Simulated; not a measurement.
# Changing one interface of Pb/SnS2/Pb, part 2 of 7

The clean Pb/SnS2/Pb junction against two with a changed interface. Both electrodes are Pb fcc(111); the barrier is SnS2 1T layers (two layers in the relaxed core). In the first transport cell, after relaxation, the nearest pair of electrode and barrier is Pb–S at 3.54 Å, at a slant, too long for a bond, at the lower face and Pb–S at 3.54 Å, at a slant, too long for a bond, at the upper one. A gap without bonds adds to the barrier. Added layers are forced onto the same net, whatever their own spacing. All share a net of side 3.68 Å, which strains the lower electrode by +3.5 % and the barrier by +0.0 %, against typed lattice constants near PBE's. The first steps treat the bulk electrodes alone.

PBE+D3(BJ) DFT, plane waves, PAW files (the session's first sound run).

So far: Starting point; The strained electrode.

## 3. Relaxation, 14 atoms

System of this step: Pb/SnS2/Pb. The cell holds 14 atoms: 8 Pb, 4 S and 2 Sn. Cell: a = 3.680 Å, b = 3.680 Å, c = 47.662 Å, α = 90.0°, β = 90.0°, γ = 120.0°. Vacuum lies along c.

Tunnelling depends exponentially on distance, so the interfaces are relaxed first. A short slab in vacuum serves: only the barrier and the layers next to it are taken over, and later cells can add or drop layers in the barrier's middle. The dipole correction removes the field that unlike faces would set up across the vacuum. Dispersion is added because the sheets are held by van der Waals forces.

Contents of input.yaml:

```yaml
crystal:
  lattice:
    - [3.68, 0.0, 0.0]
    - [-1.84, 3.1869734859, 0.0]
    - [0.0, 0.0, 47.6617617562]
  atoms:
    - { symbol: Pb, position: [0.0, 0.0, 0.1678494396] }
    - { symbol: Pb, position: [0.33333333, 0.66666667, 0.2273022767] }
    - { symbol: Pb, position: [0.66666667, 0.33333333, 0.2867551139] }
    - { symbol: Pb, position: [0.0, 0.0, 0.346207951] }
    - { symbol: S, position: [0.33333333, 0.66666667, 0.4070533728] }
    - { symbol: Sn, position: [0.0, 0.0, 0.4381055192] }
    - { symbol: S, position: [0.66666667, 0.33333333, 0.4691576655] }
    - { symbol: S, position: [0.33333333, 0.66666667, 0.5308423345] }
    - { symbol: Sn, position: [0.0, 0.0, 0.5618944808] }
    - { symbol: S, position: [0.66666667, 0.33333333, 0.5929466272] }
    - { symbol: Pb, position: [0.0, 0.0, 0.653792049] }
    - { symbol: Pb, position: [0.33333333, 0.66666667, 0.7132448861] }
    - { symbol: Pb, position: [0.66666667, 0.33333333, 0.7726977233] }
    - { symbol: Pb, position: [0.0, 0.0, 0.8321505604] }
kpoints:
  mp_grid: { grid: [8, 8, 1] }
scf:
  occupations: { method: fermi_dirac, width: 0.1 }
  max_iter: 150
hamiltonian:
  xc: pbe
  dispersion: d3bj
efield:
  axis: 3
  dipole_correction: true
relax:
  f_tol: 0.04
  max_steps: 60
output:
  forces: true
```

Launch:

```bash
dft run input.yaml --threads 4 --pin off --max-ram 12288MiB --backend cpu --events-out ev --progress --plain --runs-dir out
```

Numbers of over 12 decimals in the logs are rounded to 6 here.

The log of the run:

```text
[...]
Crystal: 14 atoms, lattice volume = 558.980 Å³
Basis set: ecut = 420 eV, 10911 PW (Γ), exchange–correlation on 50×50×640 points (8 copies of the dense FFT grid, shifted against one another)
Bands: 99, of which v1, the nominal top of the filled ones, is band 82 counted from 1 (81 counted from 0)
Symmetry: 6 space group operations
k-points: 10 of 64 (time reversal used)
[...]
SCF iter   1: F=—  HF=-110914.298930 eV  |F-HF|=—  |Δ(HF+E_count)|=         —  Δρ=1.63e-3  dr2=8.53e-1  ethr=1.77e-3  p=0.000 e·Å  D=1.30e-14 V/Å  ΔV_dip=-0.00 eV  dr2_dipole=3.97e-8  V_vac-E_F(+/−)=3.75/3.75 eV  ⟨swp⟩=8.8  Hψ=4655  notcnv=0
efield: sawtooth ramp at fractional position 0.9500 (placed from the atoms, in the widest stretch of the axis that holds none; the zero of the levels goes with the place), width 0.1000; the density the first Hamiltonian is built on has a dipole p = 0.000 e·Å; the dipole correction subtracts the counter field D = 1.30e-14 V/Å, which shifts the + side's vacuum level by -0.00 eV against the − side's; the planar-averaged density in the ramp window peaks in size at 5.5e-5 e/Å³
[...]
SCF iter   2: F=—  HF=-110914.284751 eV  |F-HF|=—  |Δ(HF+E_count)|=   1.42e-2  Δρ=6.86e-4  dr2=5.56e-3  ethr=5.20e-4  p=0.000 e·Å  D=9.52e-6 V/Å  ΔV_dip=-0.00 eV  dr2_dipole=5.27e-8  V_vac-E_F(+/−)=3.87/3.87 eV  ⟨swp⟩=1.5  Hψ=1169  notcnv=0  defer=11
[...]
SCF iter   6: F=-110914.284158 eV  HF=-110914.284158 eV  |F-HF|=3.12e-7  |Δ(HF+E_count)|=   1.05e-6  Δρ=6.65e-6  dr2=6.12e-7  ethr=1.48e-8  p=-0.000 e·Å  D=-1.38e-7 V/Å  ΔV_dip=0.00 eV  dr2_dipole=9.41e-13  V_vac-E_F(+/−)=3.90/3.90 eV  ⟨swp⟩=2.9  Hψ=3213  notcnv=0
WARN: efield: at this solve's end the planar-averaged density reaches 2.23e-5 e/Å³ inside the ramp window [0.9290, 0.0710] (bound 1e-5 e/Å³); the window's nearer edge stands 4.62 Å from this solve's nearest atom along the axis. Its work functions, free energy, forces, stress, dipole, levels and responses can be off, and this figure does not tell by how much. A short vacuum, a low `basis.ecutwfc` or `basis.ecutrho_ratio` and negative occupations (`scf.occupations.method`) can put density there. See the manual's quickstart, § The vacuum guard
WARN: dispersion: an atom stands within reach of a switch of its C6 between two reference coordination numbers of its element: through that C6 alone, e_disp changes by 0.025 eV or more while the distances to its neighbours run over a stretch of 0.05 Å that contains this geometry (sites counted from 0 in the run's list of atoms or, in a supercell that it derives, in that cell's: here a list of 14) — site 3 (Pb): coordination number 3.326 (about 2.86 to 3.80 with every neighbour 0.05 Å farther or nearer), switch near 3.409 between the references 2.908 (weight 0.66) and 3.910 (weight 0.34), e_disp changing by some 0.04 eV; [rest of the remark cut]
SCF 1 converged in 6 iterations: F = -110914.284158 eV  dr2 = 6.12e-7
[...]
relax step   1: F+E_penalty+E_count = -110914.28415775 eV  Δ(F+E_penalty+E_count) = +0.000e0 eV  max|allowed force component| = 5.834e-1 eV/Å  Δτ_max = 0.0000 Å  (6 SCF iters, dr2 threshold 4.00e-5 eV, accepted)
[...]
SCF iter   1: F=—  HF=-110914.338538 eV  |F-HF|=—  |Δ(HF+E_count)|=         —  Δρ=3.52e-3  dr2=1.31e-1  ethr=8.01e-5  p=-0.000 e·Å  D=-1.38e-7 V/Å  ΔV_dip=0.00 eV  dr2_dipole=9.41e-12  V_vac-E_F(+/−)=3.93/3.93 eV  ⟨swp⟩=1.5  Hψ=3757  notcnv=0  defer=17
efield: sawtooth ramp at fractional position 0.9500 (handed on by an earlier solve), width 0.1000; the density the first Hamiltonian is built on has a dipole p = -0.000 e·Å; the dipole correction subtracts the counter field D = -1.38e-7 V/Å, which shifts the + side's vacuum level by +0.00 eV against the − side's; the planar-averaged density in the ramp window peaks in size at 9.3e-6 e/Å³
[...]
SCF iter   2: F=—  HF=-110914.313110 eV  |F-HF|=—  |Δ(HF+E_count)|=   2.54e-2  Δρ=8.45e-4  dr2=1.19e-2  ethr=7.97e-5  p=-0.000 e·Å  D=-4.93e-7 V/Å  ΔV_dip=0.00 eV  dr2_dipole=4.97e-12  V_vac-E_F(+/−)=3.93/3.93 eV  ⟨swp⟩=2.1  Hψ=1379  notcnv=0  defer=17
[...]
SCF iter   5: F=-110914.312125 eV  HF=-110914.312135 eV  |F-HF|=1.08e-5  |Δ(HF+E_count)|=   3.30e-5  Δρ=3.23e-5  dr2=1.51e-5  ethr=1.30e-8  p=-0.000 e·Å  D=-2.68e-8 V/Å  ΔV_dip=0.00 eV  dr2_dipole=4.54e-12  V_vac-E_F(+/−)=3.93/3.93 eV  ⟨swp⟩=3.3  Hψ=3912  notcnv=0
[...]
SCF 2 converged in 5 iterations: F = -110914.312125 eV  dr2 = 1.51e-5
relax step   2: F+E_penalty+E_count = -110914.31212456 eV  Δ(F+E_penalty+E_count) = -2.797e-2 eV  max|allowed force component| = 4.498e-1 eV/Å  Δτ_max = 0.1251 Å  (5 SCF iters, dr2 threshold 2.13e-5 eV, accepted)
SCF iter   1: F=—  HF=-110914.354208 eV  |F-HF|=—  |Δ(HF+E_count)|=         —  Δρ=2.94e-3  dr2=4.12e-2  ethr=3.78e-4  p=-0.000 e·Å  D=-2.68e-8 V/Å  ΔV_dip=0.00 eV  dr2_dipole=1.56e-11  V_vac-E_F(+/−)=3.93/3.93 eV  ⟨swp⟩=5.5  Hψ=2703  notcnv=0  defer=14
[...]
SCF iter   5: F=-110914.344696 eV  HF=-110914.344700 eV  |F-HF|=4.59e-6  |Δ(HF+E_count)|=   4.07e-6  Δρ=2.06e-5  dr2=5.79e-6  ethr=7.71e-9  p=-0.000 e·Å  D=-2.85e-9 V/Å  ΔV_dip=0.00 eV  dr2_dipole=6.01e-13  V_vac-E_F(+/−)=3.92/3.92 eV  ⟨swp⟩=5.1  Hψ=3552  notcnv=0
[...]
SCF 3 converged in 5 iterations: F = -110914.344696 eV  dr2 = 5.79e-6
[...]
relax step   3: F+E_penalty+E_count = -110914.34469590 eV  Δ(F+E_penalty+E_count) = -3.257e-2 eV  max|allowed force component| = 5.698e-2 eV/Å  Δτ_max = 0.0868 Å  (5 SCF iters, dr2 threshold 1.26e-5 eV, accepted)
[...]
relax step   4: F+E_penalty+E_count = -110914.34627718 eV  Δ(F+E_penalty+E_count) = -1.581e-3 eV  max|allowed force component| = 4.056e-2 eV/Å  Δτ_max = 0.0268 Å  (6 SCF iters, accepted)
SCF iter   1: F=—  HF=-110914.348199 eV  |F-HF|=—  |Δ(HF+E_count)|=         —  Δρ=3.61e-4  dr2=1.43e-3  ethr=1.37e-5  p=-0.000 e·Å  D=-3.70e-9 V/Å  ΔV_dip=0.00 eV  dr2_dipole=7.97e-12  V_vac-E_F(+/−)=3.92/3.92 eV  ⟨swp⟩=4.3  Hψ=2579  notcnv=0  defer=28
[...]
SCF iter   6: F=-110914.348242 eV  HF=-110914.348242 eV  |F-HF|=6.11e-10  |Δ(HF+E_count)|=   4.27e-8  Δρ=9.27e-7  dr2=1.16e-8  ethr=6.10e-11  p=-0.000 e·Å  D=-4.64e-9 V/Å  ΔV_dip=0.00 eV  dr2_dipole=3.83e-13  V_vac-E_F(+/−)=3.92/3.92 eV  ⟨swp⟩=4.7  Hψ=3014  notcnv=0
[...]
SCF 5 converged in 6 iterations: F = -110914.348242 eV  dr2 = 1.16e-8
relax step   5: F+E_penalty+E_count = -110914.34824156 eV  Δ(F+E_penalty+E_count) = -1.964e-3 eV  max|allowed force component| = 1.478e-2 eV/Å  Δτ_max = 0.0297 Å  (6 SCF iters, accepted)
SCF converged after 6 iterations
Free energy (F): -110914.348242 eV
[...]
Internal energy: -110914.149936 eV  (E = F + TS)
E sigma→0 (E₀):  -110914.249089 eV
Entropy (-TS):   -0.198305 eV (-14.165 meV/atom)
Fermi energy:    5.454188 eV
Dipole field:    D = 0.000000 V/Å  (p = 0.000002 e·Å, saw-weighted, corrected)
Work function:   Φ+ = 3.9232 eV   Φ− = 3.9232 eV
Levels:          The Fermi level and band energies are counted from a zero that moves with the ramp; work functions are not
Vacuum region:   at the solve's end the planar-averaged density reaches 1.50e-5 e/Å³ inside the ramp window [0.9290, 0.0710] (bound 1e-5 e/Å³)
[...]
--- Forces (eV/Å), atoms counted from 1 ---
  atom   1  Pb     0.00000000    -0.00000000     0.00411999
  atom   2  Pb    -0.00000000     0.00000000     0.00161434
  atom   3  Pb     0.00000000    -0.00000000     0.00242818
  atom   4  Pb     0.00000000     0.00000000     0.00952362
  atom   5  S      0.00000000     0.00000000    -0.01477690
  atom   6  Sn     0.00000000    -0.00000000     0.00510243
  atom   7  S      0.00000000    -0.00000000     0.00020980
  atom   8  S      0.00000000     0.00000000    -0.00021003
  atom   9  Sn     0.00000000     0.00000000    -0.00510180
  atom  10  S      0.00000000    -0.00000000     0.01477651
  atom  11  Pb     0.00000000    -0.00000000    -0.00952371
  atom  12  Pb     0.00000000     0.00000000    -0.00242818
  atom  13  Pb     0.00000000    -0.00000000    -0.00161432
  atom  14  Pb    -0.00000000     0.00000000    -0.00411998
  max |Σ_I F_I| component: 5.13e-8 eV/Å
--- Relaxed structure (5 steps of the walk, 5 accepted, 0 SCFs on fresh bases) ---
  F+E_penalty+E_count = -110914.34824156 eV   max|allowed force component| = 1.478e-2 eV/Å
  atoms:
    - { symbol: Pb, position: [0, 0, 0.171057] }
    - { symbol: Pb, position: [0.333333, 0.666667, 0.228675] }
    - { symbol: Pb, position: [0.666667, 0.333333, 0.286684] }
    - { symbol: Pb, position: [0, 0, 0.346927] }
    - { symbol: S, position: [0.333333, 0.666667, 0.406390] }
    - { symbol: Sn, position: [0, 0, 0.438781] }
    - { symbol: S, position: [0.666667, 0.333333, 0.469574] }
    - { symbol: S, position: [0.333333, 0.666667, 0.530426] }
    - { symbol: Sn, position: [0, 0, 0.561219] }
    - { symbol: S, position: [0.666667, 0.333333, 0.593610] }
    - { symbol: Pb, position: [0, 0, 0.653073] }
    - { symbol: Pb, position: [0.333333, 0.666667, 0.713316] }
    - { symbol: Pb, position: [0.666667, 0.333333, 0.771325] }
    - { symbol: Pb, position: [0, 0, 0.828943] }
```

It took 46 s on 4 threads of Arm Neoverse V2, shared host; peak memory 1.5 GiB.

Step by step:

```
step  energy less that of the first step (eV)  largest force component (eV/Å)
   1                                   0.0000                          0.5834
   2                                  -0.0280                          0.4498
   3                                  -0.0605                          0.0570
   4                                  -0.0621                          0.0406
   5                                  -0.0641                          0.0148
```

The run keeps the 6 symmetry operations that it works with, so distortions that break them were not tested.

The atoms that moved most (Å):

```
atom     dx     dy      dz  length
 Pb1  0.000  0.000   0.153   0.153
Pb14  0.000  0.000  -0.153   0.153
 Pb2  0.000  0.000   0.065   0.065
Pb13  0.000  0.000  -0.065   0.065
 Pb4  0.000  0.000   0.034   0.034
Pb11  0.000  0.000  -0.034   0.034
 Sn9  0.000  0.000  -0.032   0.032
 Sn6  0.000  0.000   0.032   0.032
```

Numbers from this step:

```yaml
free_energy: -110914.3482 eV
fermi_energy: 5.454 eV
```

The largest force component on a free atom ends at 0.015 eV/Å. At one or more of this run's solves the program warned of density in the dipole ramp over its bound, where dipole, forces and levels can be off.

(Continued in part 3 of 7.)

[Logs are printed without paths, hosts, clocks, repeated set-up lines and the standing remarks that a program may print on its own settings, such as how far it seeks lower states.]

[Hosts, paths, dates, database ids (printed as entryN), source tags and the programs' standing remarks are cut or masked in the printed files.]
